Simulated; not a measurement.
# Y on Al(100): change of the work function, part 4 of 4

Aim: the work function of Al(100) at several coverages of Y (hollow site), and the dipole that each adsorbate carries.

Plane-wave DFT, PBE, built-in PAW.

So far, work function, upper face (eV): step 2 (the clean slab) 4.29; step 3 (37 atoms, coverage 0.111 ML, cell 3x3) 2.70; step 4 (17 atoms, coverage 0.25 ML, cell 2x2) 2.57.

## 5. Adsorbate added, k-mesh 6×6×1, coverage 0.5 ML

System of this step: YAl8 (Y/Al(100)). The cell holds 18 atoms: 16 Al and 2 Y. Its edges and angles: a = 5.728 Å, b = 5.728 Å, c = 26.568 Å, α = 90.0°, β = 90.0°, γ = 90.0°. Vacuum lies along c.

Another coverage, to see how the dipoles act on each other as their distance changes.

input.yaml

```yaml
crystal:
  lattice:
    - [5.7275649276, 0.0, 0.0]
    - [0.0, 5.7275649276, 0.0]
    - [0.0, 0.0, 26.5679268843]
  atoms:
    - { symbol: Al, position: [0.25, 0.25, 0.3387543198] }
    - { symbol: Al, position: [0.0, 0.0, 0.4149740417] }
    - { symbol: Al, position: [0.25, 0.25, 0.4906040429] }
    - { symbol: Al, position: [0.0, 0.0, 0.5678233875] }
    - { symbol: Al, position: [0.25, 0.75, 0.3387543198] }
    - { symbol: Al, position: [0.0, 0.5, 0.4149740417] }
    - { symbol: Al, position: [0.25, 0.75, 0.4906040429] }
    - { symbol: Al, position: [0.0, 0.5, 0.5678233875] }
    - { symbol: Al, position: [0.75, 0.25, 0.3387543198] }
    - { symbol: Al, position: [0.5, 0.0, 0.4149740417] }
    - { symbol: Al, position: [0.75, 0.25, 0.4906040429] }
    - { symbol: Al, position: [0.5, 0.0, 0.5678233875] }
    - { symbol: Al, position: [0.75, 0.75, 0.3387543198] }
    - { symbol: Al, position: [0.5, 0.5, 0.4149740417] }
    - { symbol: Al, position: [0.75, 0.75, 0.4906040429] }
    - { symbol: Al, position: [0.5, 0.5, 0.5678233875] }
    - { symbol: "Y", position: [0.25, 0.25, 0.6612456802] }
    - { symbol: "Y", position: [0.75, 0.75, 0.6612456802] }
kpoints:
  mp_grid: { grid: [6, 6, 1] }
hamiltonian:
  xc: pbe
scf:
  occupations: { method: fermi_dirac, width: 0.1 }
  convergence: { dr2_threshold: 1.0e-08 }
efield:
  axis: 3
  dipole_correction: true
  ramp_position: 0.97
  ramp_width: 0.06
relax:
  f_tol: 0.02
  max_steps: 60
  constraints: [{ sites: [0, 1, 4, 5, 8, 9, 12, 13] }]
output:
  dos: { projected: true, e_range: [-8, 4] }
  write_potential: true
  write_density: true
  volumetric_format: npy
  elf: true
```

Launch:

```sh
dft run input.yaml --threads 2 --pin off --max-ram 4096MiB --backend cpu --events-out ev --progress --plain --runs-dir out
```

Numbers of over 12 decimals in the logs are rounded to 6 here.

Output:

```text
[...]
Crystal: 18 atoms, lattice volume = 871.561 Å³
Basis set: ecut = 420 eV, 17093 PW (Γ), exchange–correlation on 80×80×360 points (8 copies of the dense FFT grid, shifted against one another)
Bands: 53, of which v1, the nominal top of the filled ones, is band 35 counted from 1 (34 counted from 0)
Symmetry: 16 space group operations
[...]
- { symbol: Al, position: [0.25, 0.75, 0.491649] }
    - { symbol: Al, position: [0, 0.5, 0.568579] }
[...]
- { symbol: Al, position: [0.75, 0.75, 0.3387543198] }
    - { symbol: Al, position: [0.5, 0.5, 0.414974] }
    - { symbol: Al, position: [0.75, 0.75, 0.491704] }
    - { symbol: Al, position: [0.5, 0.5, 0.568579] }
    - { symbol: Y, position: [0.25, 0.25, 0.655151] }
    - { symbol: Y, position: [0.75, 0.75, 0.655151] }
[key lines of the parts left out:]
SCF converged after 7 iterations
Free energy (F): -16293.823377 eV
Fermi energy:    0.817443 eV
Dipole field:    D = 0.039197 V/Å  (p = 0.188794 e·Å, saw-weighted, corrected)
Work function:   Φ+ = 3.3066 eV   Φ− = 4.3480 eV
```

Elapsed: 88 s, on 2 threads of Intel Xeon Platinum 8259CL at 2.50GHz (Skylake/Cascade Lake), shared host; peak memory 1.2 GiB; 2.8 min of CPU time.

Step by step:

| step | energy less that of the first step (eV) | largest force component (eV/Å) |
| --- | --- | --- |
| 1 | 0.0000 | 0.6961 |
| 2 | -0.1343 | 0.0747 |
| 3 | -0.1370 | 0.0146 |

Forces are held to the 16 operations that the run works with; a distortion that breaks them can't arise in this run.

The atoms that moved most (Å):

| atom | dx | dy | dz | length |
| --- | --- | --- | --- | --- |
| Y18 | 0.000 | 0.000 | -0.162 | 0.162 |
| Y17 | 0.000 | 0.000 | -0.162 | 0.162 |
| Al3 | 0.000 | 0.000 | 0.029 | 0.029 |
| Al15 | 0.000 | 0.000 | 0.029 | 0.029 |
| Al11 | 0.000 | 0.000 | 0.028 | 0.028 |
| Al7 | 0.000 | 0.000 | 0.028 | 0.028 |
| Al12 | 0.000 | 0.000 | 0.020 | 0.020 |
| Al16 | 0.000 | 0.000 | 0.020 | 0.020 |

Final coordinates:

```xyz
18
Lattice="5.7276 0.0000 0.0000 0.0000 5.7276 0.0000 0.0000 0.0000 26.5679" Properties=species:S:1:pos:R:3
Al    1.4319    1.4319    9.0000
Al    0.0000    0.0000   11.0250
Al    1.4319    1.4319   13.0636
Al    0.0000    0.0000   15.1060
Al    1.4319    4.2957    9.0000
Al    0.0000    2.8638   11.0250
Al    1.4319    4.2957   13.0621
Al    0.0000    2.8638   15.1060
Al    4.2957    1.4319    9.0000
Al    2.8638    0.0000   11.0250
Al    4.2957    1.4319   13.0621
Al    2.8638    0.0000   15.1060
Al    4.2957    4.2957    9.0000
Al    2.8638    2.8638   11.0250
Al    4.2957    4.2957   13.0636
Al    2.8638    2.8638   15.1060
Y     1.4319    1.4319   17.4060
Y     4.2957    4.2957   17.4060
```

Running mean over 2.025 Å of the planar mean; the ramp of the sawtooth is left out. Electron's electrostatic potential energy less the Fermi level against z:

z (Å), electron's electrostatic potential energy less the Fermi level (eV) and a bar from the least value:
```
      3.5       4.35 ##############################
      4.0       4.35 ##############################
      4.5       4.35 ##############################
      5.0       4.34 ##############################
      5.5       4.33 ##############################
      6.0       4.28 ##############################
      6.5       4.11 #############################
      7.0       3.54 ###########################
      7.5       1.92 ######################
      8.0      -0.48 ###############
      8.5      -2.78 #######
      9.0      -4.16 ###
      9.5      -4.48 ##
     10.0      -4.54 ##
     10.5      -4.56 ##
     11.0      -4.54 ##
     11.5      -4.49 ##
     12.0      -4.48 ##
     12.5      -4.48 ##
     13.0      -4.50 ##
     13.5      -4.48 ##
     14.0      -4.46 ##
     14.5      -4.40 ##
     15.0      -4.25 ###
     15.5      -3.65 ####
     16.0      -3.20 ######
     16.5      -3.75 ####
     17.0      -4.64 #
     17.5      -5.06 
     18.0      -4.01 ###
     18.5      -1.50 ###########
     19.0       0.98 ###################
     19.5       2.33 ########################
     20.0       2.89 #########################
     20.5       3.14 ##########################
     21.0       3.24 ##########################
     21.5       3.28 ###########################
     22.0       3.30 ###########################
     22.5       3.30 ###########################
     23.0       3.31 ###########################
```

The relaxation took 3 steps and lowered the energy by 0.14 eV; the largest force on the free atoms ends at 0.015 eV/Å.

The covered face has 3.31 eV, -0.99 eV against the clean one; the bare back face has moved by +0.05 eV, a measure of how thin the slab is.

## 6. Work function against coverage

This step: plane-wave DFT, PBE, built-in PAW; work function against coverage.

The runs are now put side by side.

This step gave:

```yaml
work_function_of_the_clean_face: 4.293 eV
largest_change_of_the_work_function: -1.724 eV
```

Work function of the covered face against coverage:

| coverage (adsorbates/nm²) | work function of the covered face (eV) |
| --- | --- |
| 0.00 | 4.29 |
| 1.35 | 2.70 |
| 3.05 | 2.57 |
| 6.10 | 3.31 |

The dipole per adsorbate comes from the change of the cell's dipole. Coverage, by row:

| coverage (1/nm²) | coverage (ML) | work function (eV) | change (eV) | dipole per adsorbate, positive end outwards (debye) | mean height of the added atoms over the highest substrate atom (Å) |
| --- | --- | --- | --- | --- | --- |
| 1.355 | 0.1111 | 2.7 | -1.593 | 3.145 | 1.989 |
| 3.048 | 0.25 | 2.569 | -1.724 | 1.508 | 2.126 |
| 6.097 | 0.5 | 3.307 | -0.9863 | 0.45 | 2.3 |

## 7. Outcome

```json
{
  "work function of the clean face": "4.29 eV",
  "work function at 0.11 ML": "2.70 eV",
  "work function at 0.25 ML": "2.57 eV",
  "work function at 0.5 ML": "3.31 eV",
  "dipole per adsorbate at 0.11 ML, positive end outwards": "3.15 D"
}
```

Y lowers the work function of Al(100) at the lowest coverage, by 1.59 eV: the adsorbate layer has its positive end outwards. The dipole per adsorbate falls from 3.15 to 0.45 D as the layer fills. Neighbouring dipoles depolarise each other, and heights and bonding change with coverage too. The work function passes a minimum near 0.25 ML among the coverages run and rises again. The slab has 4 layers, at the tabulated experimental lattice constant, one starting site was run, and quantum-size effects of a slab this thin can reach one or two tenths of an eV. The main runs have no spin polarisation; a magnetic state could lie lower and would change these results.

[Logs are printed without paths, hosts, clocks, repeated set-up lines and the standing remarks that a program may print on its own settings, such as how far it seeks lower states.]

[Hosts, paths, dates, database ids (printed as entryN), source tags and the programs' standing remarks are cut or masked in the printed files.]

[Maps of the electrostatic potential energy from the program leave out the sawtooth potential of an applied field or a dipole correction, so their vacuum need not be flat; planar profiles and work functions include it.]
